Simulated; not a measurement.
# Lu (P6_3/mmc): converging λ and the resistivity, part 2 of 7

Aim: find which meshes, smearing and cutoff the coupling and resistivity of Lu (P6_3/mmc) need. The first relaxation steps of the session are not shown, so no cell shown is the starting entry, unless a step says so.

DFT PBE, scalar-relativistic, plane waves, PAW.

So far. Step 2 (Tight relaxation): The largest force is now zero by symmetry and the largest stress component 0.0070 GPa, small enough for phonons.

## (3) Electron–phonon run: k mesh 12×12×6 (continued)

Some points of the scattering mesh along the symmetry lines, up to three branches each (those of largest λ), at most 39 rows; the frequencies are those of the scattering step, which can differ from the solved and plainly interpolated ones; single rows converge slowly. Mode couplings:

| q1 | q2 | q3 | branch | ħω (meV) | λ_q | half width (meV) |
| --- | --- | --- | --- | --- | --- | --- |
| 0.3333 | 0 | 0 | 1 | 6.77 | 0.0886 | 0.0212 |
| 0.3333 | 0 | 0 | 2 | 7.09 | 0.1 | 0.0263 |
| 0.3333 | 0 | 0 | 5 | 12.08 | 0.127 | 0.0972 |
| 0.3333 | 0.3333 | 0 | 1 | 10.78 | 0.142 | 0.0863 |
| 0.3333 | 0.3333 | 0 | 2 | 10.78 | 0.142 | 0.0863 |
| 0.3333 | 0.3333 | 0 | 6 | 13.15 | 0.116 | 0.105 |
| 0 | 0 | 0.125 | 3 | 2.93 | 0.186 | 0.00831 |
| 0 | 0 | 0.125 | 4 | 8.42 | 0.0963 | 0.0357 |
| 0 | 0 | 0.125 | 5 | 8.42 | 0.0963 | 0.0357 |
| 0.0833 | 0 | 0.5 | 3 | 6.76 | 0.0407 | 0.00971 |
| 0.0833 | 0 | 0.5 | 5 | 10.69 | 0.11 | 0.066 |
| 0.0833 | 0 | 0.5 | 6 | 10.69 | 0.11 | 0.066 |
| 0.4167 | 0 | 0.5 | 3 | 11.45 | 0.136 | 0.0935 |
| 0.4167 | 0 | 0.5 | 4 | 11.45 | 0.136 | 0.0935 |
| 0.4167 | 0 | 0.5 | 5 | 12.32 | 0.0636 | 0.0505 |
| 0.25 | 0.25 | 0.5 | 1 | 10.34 | 0.0752 | 0.042 |
| 0.25 | 0.25 | 0.5 | 3 | 11.38 | 0.135 | 0.0915 |
| 0.25 | 0.25 | 0.5 | 4 | 11.38 | 0.135 | 0.0915 |
| 0.5 | 0 | 0.375 | 2 | 10.54 | 0.119 | 0.0694 |
| 0.5 | 0 | 0.375 | 4 | 12.36 | 0.176 | 0.14 |
| 0.5 | 0 | 0.375 | 5 | 12.53 | 0.0674 | 0.0554 |
| 0.3333 | 0.3333 | 0.5 | 1 | 10.78 | 0.0789 | 0.0479 |
| 0.3333 | 0.3333 | 0.5 | 3 | 11.36 | 0.161 | 0.109 |
| 0.3333 | 0.3333 | 0.5 | 4 | 11.36 | 0.161 | 0.109 |
| 0.3333 | 0.3333 | 0 | 1 | 10.78 | 0.142 | 0.0863 |
| 0.3333 | 0.3333 | 0 | 2 | 10.78 | 0.142 | 0.0863 |
| 0.3333 | 0.3333 | 0 | 6 | 13.15 | 0.116 | 0.105 |

Largest shares of lambda; single rows converge slowly. Strongest modes:

| q1 | q2 | q3 | star | branch | ħω (meV) | λ_q | half width (meV) |
| --- | --- | --- | --- | --- | --- | --- | --- |
| 0.25 | 0.3333 | 0.375 | 24 | 4 | 11.82 | 0.1597 | 0.1166 |
| 0.1667 | 0.3333 | 0.25 | 24 | 2 | 9.756 | 0.1486 | 0.07396 |
| 0.25 | 0.3333 | 0.375 | 24 | 3 | 10.93 | 0.1467 | 0.09166 |
| 0.08333 | 0.4167 | 0.375 | 24 | 4 | 12.31 | 0.146 | 0.1157 |
| 0.25 | 0.3333 | 0.25 | 24 | 2 | 10.53 | 0.1427 | 0.08274 |
| 0.1667 | 0.25 | 0.25 | 24 | 2 | 8.96 | 0.1405 | 0.05898 |
| 0.08333 | 0.3333 | 0.25 | 24 | 2 | 9.09 | 0.1385 | 0.05985 |
| 0.1667 | 0.3333 | 0.375 | 24 | 2 | 10.55 | 0.1381 | 0.08036 |

300 K. The cumulative share of the conductivity by mean free path:

| mean free path (nm) | along x | along z |
| --- | --- | --- |
| 1 | 0.00222 | 0.00350 |
| 1.12 | 0.00292 | 0.00724 |
| 1.26 | 0.00357 | 0.0132 |
| 1.41 | 0.00564 | 0.0196 |
| 1.58 | 0.0105 | 0.0299 |
| 1.78 | 0.0295 | 0.0624 |
| 2.00 | 0.0989 | 0.143 |
| 2.24 | 0.196 | 0.276 |
| 2.51 | 0.386 | 0.430 |
| 2.82 | 0.457 | 0.598 |
| 3.16 | 0.598 | 0.745 |
| 3.55 | 0.700 | 0.795 |
| 3.98 | 0.775 | 0.869 |
| 4.47 | 0.867 | 0.923 |
| 5.01 | 0.920 | 0.956 |

Resistivity by mesh:

| mesh | T (K) | mean rho (μΩ cm) |
| --- | --- | --- |
| 12x12x8 | 20 | 0.1791 |
| 12x12x8 | 300 | 42.11 |
| 12x12x8 | 800 | 118.1 |
| 6x6x4 | 20 | 0.2144 |
| 6x6x4 | 300 | 52.82 |
| 6x6x4 | 800 | 141.5 |

Harmonic. Thermo, by row:

| T (K) | F_vib (meV/atom) | S (J/mol-atom/K) | C_V (J/mol-atom/K) |
| --- | --- | --- | --- |
| 0 | 15.63 | 0 | 0 |
| 50 | 14.14 | 9.152 | 15.63 |
| 100 | 5.72 | 22.53 | 22.01 |
| 150 | -8.49 | 31.81 | 23.58 |
| 200 | -26.84 | 38.68 | 24.16 |
| 250 | -48.34 | 44.1 | 24.44 |
| 300 | -72.38 | 48.57 | 24.59 |
| 350 | -98.56 | 52.37 | 24.68 |
| 400 | -126.6 | 55.67 | 24.74 |
| 450 | -156.2 | 58.59 | 24.78 |
| 500 | -187.2 | 61.2 | 24.81 |
| 550 | -219.6 | 63.57 | 24.84 |
| 600 | -253.1 | 65.73 | 24.85 |
| 650 | -287.7 | 67.72 | 24.86 |
| 700 | -323.3 | 69.56 | 24.88 |
| 750 | -359.8 | 71.28 | 24.88 |
| 800 | -397.1 | 72.89 | 24.89 |
| 850 | -435.3 | 74.39 | 24.9 |
| 900 | -474.2 | 75.82 | 24.9 |
| 950 | -513.9 | 77.16 | 24.91 |
| 1000 | -554.2 | 78.44 | 24.91 |

Harmonic mean-square displacement, third of the trace. U eq, by row:

| T (K) | Lu1 U_eq (Å²) | Lu2 U_eq (Å²) |
| --- | --- | --- |
| 0 | 0.00124 | 0.00124 |
| 100 | 0.00281 | 0.00281 |
| 300 | 0.00782 | 0.00782 |
| 600 | 0.01552 | 0.01552 |

Some states were left unconverged by the eigensolver. By its own test the run is not converged in the mesh. λ = 0.486 and 42.1 μΩ cm at 300 K. The run's own test puts 42 % between its two finest meshes on the component of the resistivity at 300 K that moves most, so it is not converged.

## (4) Electron–phonon run: k mesh 6×6×3

The k mesh carries the ground state and the response; it alone departs from the middle rung (q 3×3×1, k 9×9×4, scattering 12×12×8, Methfessel–Paxton 0.2 eV or Gaussian 0.15 eV for a magnet, default cutoff).

input.yaml reads:

```yaml
crystal:
  lattice:
    - [3.5047617492, 0.0, 0.0]
    - [-1.7523808746, 3.035212709, 0.0]
    - [0.0, 0.0, 5.4630268979]
  atoms:
    - { symbol: Lu, position: [0.3333333333, 0.6666666667, 0.25] }
    - { symbol: Lu, position: [0.6666666667, 0.3333333333, 0.75] }
kpoints:
  mp_grid: { grid: [6, 6, 3] }
hamiltonian:
  xc: pbe
scf:
  occupations: { method: methfessel_paxton, width: 0.2 }
output:
  eigenvalues: true
phonons:
  method: dfpt
  qmesh: [3, 3, 1]
  temperatures: { t_max: 1000, t_step: 50 }
  qpath:
    path:
      - [[0.0, 0.0, 0.0], [0.5, 0.0, 0.0], [0.33333333, 0.33333333, 0.0], [0.0, 0.0, 0.0], [0.0, 0.0, 0.5], [0.5, 0.0, 0.5], [0.33333333, 0.33333333, 0.5], [0.0, 0.0, 0.5]]
      - [[0.5, 0.0, 0.5], [0.5, 0.0, 0.0]]
      - [[0.33333333, 0.33333333, 0.5], [0.33333333, 0.33333333, 0.0]]
    npoints: 10
  electrical_resistivity:
    mesh: [12, 12, 8]
    temperatures: [20.0, 50.0, 80.0, 100.0, 150.0, 200.0, 273.0, 300.0, 400.0, 500.0, 600.0, 800.0]
  superconductivity: { mesh: [12, 12, 8], eliashberg_equations: false }
```

The mesh is coarser, and so cheaper.

Launch:

```sh
$ dft run input.yaml --threads 4 --pin off --max-ram 10240MiB --backend cpu --events-out ev --progress --plain --runs-dir out
```

Numbers of over 12 decimals in the logs are rounded to 6 here.

The log of the run:

```text
[...]
Crystal: 2 atoms, lattice volume = 58.114 Å³
Basis set: ecut = 420 eV, 1105 PW (Γ), exchange–correlation on 48×48×80 points (8 copies of the dense FFT grid, shifted against one another)
Bands: 31, of which v1, the nominal top of the filled ones, is band 25 counted from 1 (24 counted from 0)
Symmetry: 24 space group operations
k-points: 14 of 108
[...]
SCF iter   1: F=—  HF=-29464.853048 eV  |F-HF|=—  |Δ(HF+E_count)|=         —  Δρ=1.89e-3  dr2=9.83e-4  ethr=1.77e-3  ⟨swp⟩=5.2  Hψ=1773  notcnv=0
[...]
SCF iter  10: F=-29464.844720 eV  HF=-29464.844720 eV  |F-HF|=3.64e-12  |Δ(HF+E_count)|=  7.28e-12  S|Δr|=    0.00e0  Δρ=1.17e-7  dr2=6.17e-12  ethr=1.00e-12  ⟨swp⟩=12.9  Hψ=3271  notcnv=0
SCF 1 converged in 10 iterations: F = -29464.844720 eV  dr2 = 6.17e-12
[...]
SCF iter   1: F=—  HF=-29464.853048 eV  |F-HF|=—  |Δ(HF+E_count)|=         —  Δρ=1.89e-3  dr2=9.83e-4  ethr=1.77e-3  ⟨swp⟩=5.2  Hψ=1773  notcnv=0
[...]
SCF iter  10: F=-29464.844720 eV  HF=-29464.844720 eV  |F-HF|=1.82e-11  |Δ(HF+E_count)|=  7.28e-12  S|Δr|=    0.00e0  Δρ=1.16e-7  dr2=6.15e-12  ethr=1.00e-12  ⟨swp⟩=4.6  Hψ=1603  notcnv=0
SCF 2 converged in 10 iterations: F = -29464.844720 eV  dr2 = 6.15e-12
[...]
SCF converged after 10 iterations
[...]
Free energy (F): -29464.844720 eV
[...]
Internal energy: -29464.844826 eV  (E = F + TS)
E sigma→0 (E₀):  -29464.844746 eV
Entropy (-TS):   0.000106 eV (0.053 meV/atom)
Fermi energy:    13.732249 eV
[...]
--- Band table (eV; the first three rows and the last of 14) ---
  k-point 0: bands = [... 21 lower, 8.9225, 8.9268, 11.3685, 14.4352, 15.9470, 15.9470, 16.3940, 16.6940, ... 2 higher]
  k-point 1: bands = [... 21 lower, 8.9235, 8.9257, 10.3655, 14.5181, 15.6241, 15.7422, 15.7422, 16.1407, ... 2 higher]
  k-point 2: bands = [... 21 lower, 8.9070, 8.9169, 11.9990, 13.9974, 14.8718, 15.9737, 16.4817, 16.5744, ... 2 higher]
  k-point 13: bands = [... 21 lower, 8.9039, 13.0206, 13.0206, 13.2310, 13.2518, 14.3696, 14.3696, 16.6755, ... 2 higher]
[...]
ASR residual: 6.069e-5 → 0.000e0 eV/Å²; symmetrization residual: 6.877e-11 eV/Å²
  ASR residual per site (eV/Å²): 6.07e-5 6.07e-5
  Γ frequencies (cm⁻¹): 0.00 0.00 0.00 62.94 62.94 116.78
--- Phonons (arbitrary-q DFPT): 3 irreducible q on the 3×3×1 mesh ---
[...]
interpolated dispersion: 93 rows × 6 modes
[...]
--- Electrical resistivity: potentials and phonons of a 3×3×1 supercell ---
[...]
at the Fermi level of each mesh (of a tensor a third of its trace):
[...]
12×12×8                     1.6626              4.0840    0.5139    0.5604           9.571
          6×6×4                     1.5365              3.4441    0.4868    0.5637           9.613
  resistivity on the deck's mesh, µΩ·cm:
[...]
20.00     2.1283e-1              no     2.5730e-1     2.5730e-1     1.2390e-1       3.6579e-1         2.5402e-1
     50.00      4.3507e0              no      5.3036e0      5.3036e0      2.4449e0        4.9664e0          4.2855e0
     80.00      9.7968e0              no      1.1940e1      1.1940e1      5.5110e0        1.0379e1          9.3684e0
    100.00      1.3212e1              no      1.6097e1      1.6097e1      7.4429e0        1.3845e1          1.2573e1
    150.00      2.1286e1              no      2.5906e1      2.5906e1      1.2047e1        2.2179e1          2.0181e1
    200.00      2.9077e1              no      3.5344e1      3.5344e1      1.6544e1        3.0306e1          2.7544e1
    273.00      4.0358e1              no      4.8970e1      4.8970e1      2.3132e1        4.2173e1          3.8222e1
    300.00      4.4547e1              no      5.4022e1      5.4022e1      2.5597e1        4.6607e1          4.2190e1
    400.00      6.0232e1              no      7.2898e1      7.2898e1      3.4900e1        6.3339e1          5.7046e1
    500.00      7.6186e1              no      9.2032e1      9.2032e1      4.4494e1        8.0528e1          7.2137e1
    600.00      9.2346e1              no      1.1134e2      1.1134e2      5.4360e1        9.8073e1          8.7387e1
    800.00      1.2499e2              no      1.5008e2      1.5008e2      7.4797e1        1.3384e2          1.1804e2
[...]
vibrations of 9 cells: unjudged by the run; compare a larger repeat
[...]
--- Superconductivity: potentials and phonons of a 3×3×1 supercell ---
[...]
mesh         λ    ħω_log (meV)  μ* declared at (meV)
        12×12×8    0.5139           9.571               10.110
          6×6×4    0.4868           9.613               10.101
  λ by the species' shares of the modes' patterns: Lu 0.5139
[...]
0.08      1.960         2.004             -             -             -             -              -
      0.10      1.502         1.533             -             -             -             -              -
      0.12      1.106         1.127             -             -             -             -              -
      0.13      0.933         0.950             -             -             -             -              -
      0.14      0.776         0.790             -             -             -             -              -
      0.16      0.512         0.520             -             -             -             -              -
      0.20      0.171         0.174             -             -             -             -              -
[...]
vibrations of 9 cells: unjudged by the run; compare a larger repeat
[...]
```

Elapsed: 50 s, on 4 threads of Intel Xeon Platinum 8488C (Sapphire Rapids), shared host; peak memory 0.9 GiB.

Numbers from this step:

```yaml
zero_point_energy: 0.03016 eV/cell
highest_frequency_solved_or_plainly_interpolated: 117.5 cm⁻¹
debye_temperature_second_moment: 154 K
resistivity_at_300_k: 44.55 μΩ cm, mean of the axes
coupling_constant_lambda: 0.5139
density_of_states_at_the_fermi_level: 1.663 states/eV a spin and cell
log_mean_phonon_energy_omega_log: 9.571 meV
transport_coupling_constant_lambda_tr: 0.5483, 0.5483, 0.5846 (xx, yy, zz)
drude_plasma_energy: 3.409, 3.409, 5.176 eV (xx, yy, zz)
resistivity_times_mean_free_path: 14.74, 14.74, 6.142 × 10⁻¹⁶ Ω m² (xx, yy, zz)
second_moment_phonon_energy_omega: 10.11 meV
coupling_lambda_by_branch: 0.0841, 0.0915, 0.0903, 0.0916, 0.0847, 0.0718 (branches by rank of frequency)
```

Phonon-limited, linearised Boltzmann equation on a 12x12x8 mesh. The resistivity by temperature; values in μΩ cm:

| temperature (K) | along x | along z |
| --- | --- | --- |
| 20 | 0.257 | 0.124 |
| 50 | 5.30 | 2.44 |
| 80 | 11.9 | 5.51 |
| 100 | 16.1 | 7.44 |
| 150 | 25.9 | 12.1 |
| 200 | 35.3 | 16.5 |
| 273 | 49.0 | 23.1 |
| 300 | 54.0 | 25.6 |
| 400 | 72.9 | 34.9 |
| 500 | 92.0 | 44.5 |
| 600 | 111 | 54.4 |
| 800 | 150 | 74.8 |

Some states were left unconverged by the eigensolver. By its own test the run is not converged in the mesh. λ = 0.514 and 44.5 μΩ cm at 300 K, against 0.486 and 42.1 in the run with k mesh 12×12×6 (+5.8 % and +5.8 %). N(E_F) moves by -0.1 % and the coupling-weighted phonon energy by -3.6 %; λ goes as N/ω², which would give +7.4 % if the matrix elements stayed. The run's own test puts 42 % between its two finest meshes on the component of the resistivity at 300 K that moves most, more than that change; on the next coarser mesh the mean ρ changes by +6.1 % between the two runs, against +5.8 % on the finest.

## (5) Resistivity: scattering mesh 18×18×12

Changes to input.yaml since step 4:

```diff
@@ -9,3 +9,3 @@
 kpoints:
-  mp_grid: { grid: [6, 6, 3] }
+  mp_grid: { grid: [9, 9, 4] }
 hamiltonian:
@@ -27,4 +27,4 @@
   electrical_resistivity:
-    mesh: [12, 12, 8]
+    mesh: [18, 18, 12]
     temperatures: [20.0, 50.0, 80.0, 100.0, 150.0, 200.0, 273.0, 300.0, 400.0, 500.0, 600.0, 800.0]
-  superconductivity: { mesh: [12, 12, 8], eliashberg_equations: false }
+  superconductivity: { mesh: [18, 18, 12], eliashberg_equations: false }
```

The log of the run:

```text
[...]
Crystal: 2 atoms, lattice volume = 58.114 Å³
Basis set: ecut = 420 eV, 1105 PW (Γ), exchange–correlation on 48×48×80 points (8 copies of the dense FFT grid, shifted against one another)
Bands: 31, of which v1, the nominal top of the filled ones, is band 25 counted from 1 (24 counted from 0)
Symmetry: 24 space group operations
k-points: 36 of 324
[...]
SCF iter   1: F=—  HF=-29464.871124 eV  |F-HF|=—  |Δ(HF+E_count)|=         —  Δρ=2.10e-3  dr2=1.84e-3  ethr=1.77e-3  ⟨swp⟩=5.2  Hψ=4674  notcnv=0
[...]
SCF iter  10: F=-29464.863377 eV  HF=-29464.863377 eV  |F-HF|=0.00e0  |Δ(HF+E_count)|=  1.09e-10  S|Δr|=    0.00e0  Δρ=1.30e-7  dr2=7.23e-12  ethr=1.00e-12  ⟨swp⟩=13.2  Hψ=8728  notcnv=0
SCF 1 converged in 10 iterations: F = -29464.863377 eV  dr2 = 7.23e-12
[...]
SCF iter   1: F=—  HF=-29464.871124 eV  |F-HF|=—  |Δ(HF+E_count)|=         —  Δρ=2.10e-3  dr2=1.84e-3  ethr=1.77e-3  ⟨swp⟩=5.2  Hψ=4674  notcnv=0
[...]
SCF iter  10: F=-29464.863377 eV  HF=-29464.863377 eV  |F-HF|=7.28e-12  |Δ(HF+E_count)|=  1.09e-10  S|Δr|=    0.00e0  Δρ=1.30e-7  dr2=7.20e-12  ethr=1.00e-12  ⟨swp⟩=5.0  Hψ=4499  notcnv=0
SCF 2 converged in 10 iterations: F = -29464.863377 eV  dr2 = 7.20e-12
[...]
SCF converged after 10 iterations
[...]
Free energy (F): -29464.863377 eV
[...]
Internal energy: -29464.868591 eV  (E = F + TS)
E sigma→0 (E₀):  -29464.864680 eV
Entropy (-TS):   0.005214 eV (2.607 meV/atom)
Fermi energy:    13.759352 eV
[...]
--- Band table (eV; the first three rows and the last of 36) ---
  k-point 0: bands = [... 21 lower, 8.9078, 8.9121, 11.3617, 14.4380, 15.9374, 15.9374, 16.3911, 16.6832, ... 2 higher]
  k-point 1: bands = [... 21 lower, 8.9084, 8.9114, 10.7829, 14.4095, 15.7599, 15.7599, 15.9254, 16.3183, ... 2 higher]
  k-point 2: bands = [... 21 lower, 8.9099, 9.3948, 9.3948, 14.9847, 14.9847, 15.8392, 15.8392, 15.8392, ... 2 higher]
  k-point 35: bands = [... 21 lower, 8.8889, 13.1629, 13.1629, 13.2864, 13.2864, 14.1158, 14.1158, 17.1533, ... 2 higher]
[...]
ASR residual: 1.046e-4 → 0.000e0 eV/Å²; symmetrization residual: 5.810e-12 eV/Å²
  ASR residual per site (eV/Å²): 1.05e-4 1.05e-4
  Γ frequencies (cm⁻¹): 0.00 0.00 0.00 75.37 75.37 122.83
--- Phonons (arbitrary-q DFPT): 3 irreducible q on the 3×3×1 mesh ---
[...]
interpolated dispersion: 93 rows × 6 modes
[...]
--- Electrical resistivity: potentials and phonons of a 3×3×1 supercell ---
[...]
at the Fermi level of each mesh (of a tensor a third of its trace):
[...]
18×18×12                     1.6715              4.0766    0.4603    0.5010          10.270
          9×9×6                     1.5945              3.9477    0.4396    0.4910          10.331
  resistivity on the deck's mesh, µΩ·cm:
[...]
20.00     1.4855e-1              no     1.7861e-1     1.7861e-1     8.8438e-2       2.5897e-1         1.8379e-1
     50.00      3.5281e0              no      4.2427e0      4.2427e0      2.0990e0        4.1064e0          3.4854e0
     80.00      8.3548e0              no      1.0045e1      1.0045e1      4.9741e0        8.8973e0          7.9716e0
    100.00      1.1411e1              no      1.3720e1      1.3720e1      6.7930e0        1.1986e1          1.0826e1
    150.00      1.8630e1              no      2.2400e1      2.2400e1      1.1089e1        1.9421e1          1.7601e1
    200.00      2.5584e1              no      3.0756e1      3.0756e1      1.5240e1        2.6669e1          2.4146e1
    273.00      3.5598e1              no      4.2765e1      4.2765e1      2.1265e1        3.7196e1          3.3588e1
    300.00      3.9294e1              no      4.7187e1      4.7187e1      2.3506e1        4.1105e1          3.7077e1
    400.00      5.3018e1              no      6.3560e1      6.3560e1      3.1933e1        5.5736e1          5.0040e1
    500.00      6.6832e1              no      7.9952e1      7.9952e1      4.0591e1        7.0626e1          6.3090e1
    600.00      8.0726e1              no      9.6343e1      9.6343e1      4.9491e1        8.5728e1          7.6203e1
    800.00      1.0865e2              no      1.2897e2      1.2897e2      6.7992e1        1.1636e2          1.0245e2
[...]
Hall coefficient in a weak field at 20 K (a third of the trace): -6.750e-12 m³/C (as a tensor it moves by 3.0 % between the two finest meshes); by each state's relaxation time: -2.921e-11 m³/C; by a constant relaxation time: -3.590e-11 m³/C
[...]
vibrations of 9 cells: unjudged by the run; compare a larger repeat
[...]
--- Superconductivity: potentials and phonons of a 3×3×1 supercell ---
[...]
mesh         λ    ħω_log (meV)  μ* declared at (meV)
       18×18×12    0.4603          10.270               10.865
          9×9×6    0.4396          10.331               10.889
  λ by the species' shares of the modes' patterns: Lu 0.4603
[...]
0.08      1.419         1.447             -             -             -             -              -
      0.10      1.021         1.039             -             -             -             -              -
      0.12      0.695         0.707             -             -             -             -              -
      0.13      0.559         0.568             -             -             -             -              -
      0.14      0.441         0.448             -             -             -             -              -
      0.16      0.255         0.259             -             -             -             -              -
      0.20      0.056         0.057             -             -             -             -              -
[...]
vibrations of 9 cells: unjudged by the run; compare a larger repeat
[...]
```

Run time: 2.1 min. Hardware: 4 threads; peak memory 1.9 GiB; 7.6 min of CPU time.

Numbers from this step:

```yaml
zero_point_energy: 0.03244 eV/cell
highest_frequency_solved_or_plainly_interpolated: 122.8 cm⁻¹
debye_temperature_second_moment: 166 K
resistivity_at_300_k: 39.29 μΩ cm, mean of the axes
coupling_constant_lambda: 0.4603
density_of_states_at_the_fermi_level: 1.672 states/eV a spin and cell
log_mean_phonon_energy_omega_log: 10.27 meV
transport_coupling_constant_lambda_tr: 0.4861, 0.4861, 0.5309 (xx, yy, zz)
drude_plasma_energy: 3.449, 3.449, 5.106 eV (xx, yy, zz)
resistivity_times_mean_free_path: 14.51, 14.51, 6.141 × 10⁻¹⁶ Ω m² (xx, yy, zz)
second_moment_phonon_energy_omega: 10.87 meV
coupling_lambda_by_branch: 0.0791, 0.0913, 0.0713, 0.0815, 0.0743, 0.0629 (branches by rank of frequency)
```

The Eliashberg function α²F has structure finer than the step of the table below, so its rows give means over 0.5 meV, whole bins alone (the curve runs from 0.059 to 15.2 meV). Peaks (meV: height): α²F 11.60: 0.552, 13.03: 0.699; α²F tr 11.48: 0.655, 13.03: 0.914.

Table of Eliashberg function α²F by phonon energy; means over each step:

| phonon energy (meV) | α²F | α²F tr |
| --- | --- | --- |
| 0.5 | 0 | 0 |
| 1.0 | 9.6e-5 | 0 |
| 1.5 | 5.4e-4 | 1.1e-4 |
| 2.0 | 0.00145 | 3.2e-4 |
| 2.5 | 0.00267 | 7.8e-4 |
| 3.0 | 0.00410 | 0.00158 |
| 3.5 | 0.00611 | 0.00289 |
| 4.0 | 0.00942 | 0.00510 |
| 4.5 | 0.0140 | 0.00810 |
| 5.0 | 0.0194 | 0.0120 |
| 5.5 | 0.0257 | 0.0167 |
| 6.0 | 0.0336 | 0.0228 |
| 6.5 | 0.0455 | 0.0324 |
| 7.0 | 0.0605 | 0.0459 |
| 7.5 | 0.0832 | 0.0674 |
| 8.0 | 0.120 | 0.107 |
| 8.5 | 0.163 | 0.164 |
| 9.0 | 0.220 | 0.236 |
| 9.5 | 0.299 | 0.312 |
| 10.0 | 0.348 | 0.381 |
| 10.5 | 0.394 | 0.450 |
| 11.0 | 0.441 | 0.512 |
| 11.5 | 0.503 | 0.591 |
| 12.0 | 0.440 | 0.500 |
| 12.5 | 0.448 | 0.529 |
| 13.0 | 0.638 | 0.832 |
| 13.5 | 0.343 | 0.421 |
| 14.0 | 0.123 | 0.135 |
| 14.5 | 0.0662 | 0.0732 |

By its own test the run is not converged in the mesh. λ = 0.460 and 39.3 μΩ cm at 300 K, against 0.486 and 42.1 in the run with k mesh 12×12×6 (-5.2 % and -6.7 %). The run's own test puts 13 % between its two finest meshes on the component of the resistivity at 300 K that moves most, more than that change. Other meshes differ between these two runs as well, so not all of this comes from the named setting.

(Part 2 of 7 ends here.)

[Logs are printed without paths, hosts, clocks, repeated set-up lines and the standing remarks that a program may print on its own settings, such as how far it seeks lower states.]

[Hosts, paths, dates, database ids (printed as entryN), source tags and the programs' standing remarks are cut or masked in the printed files.]
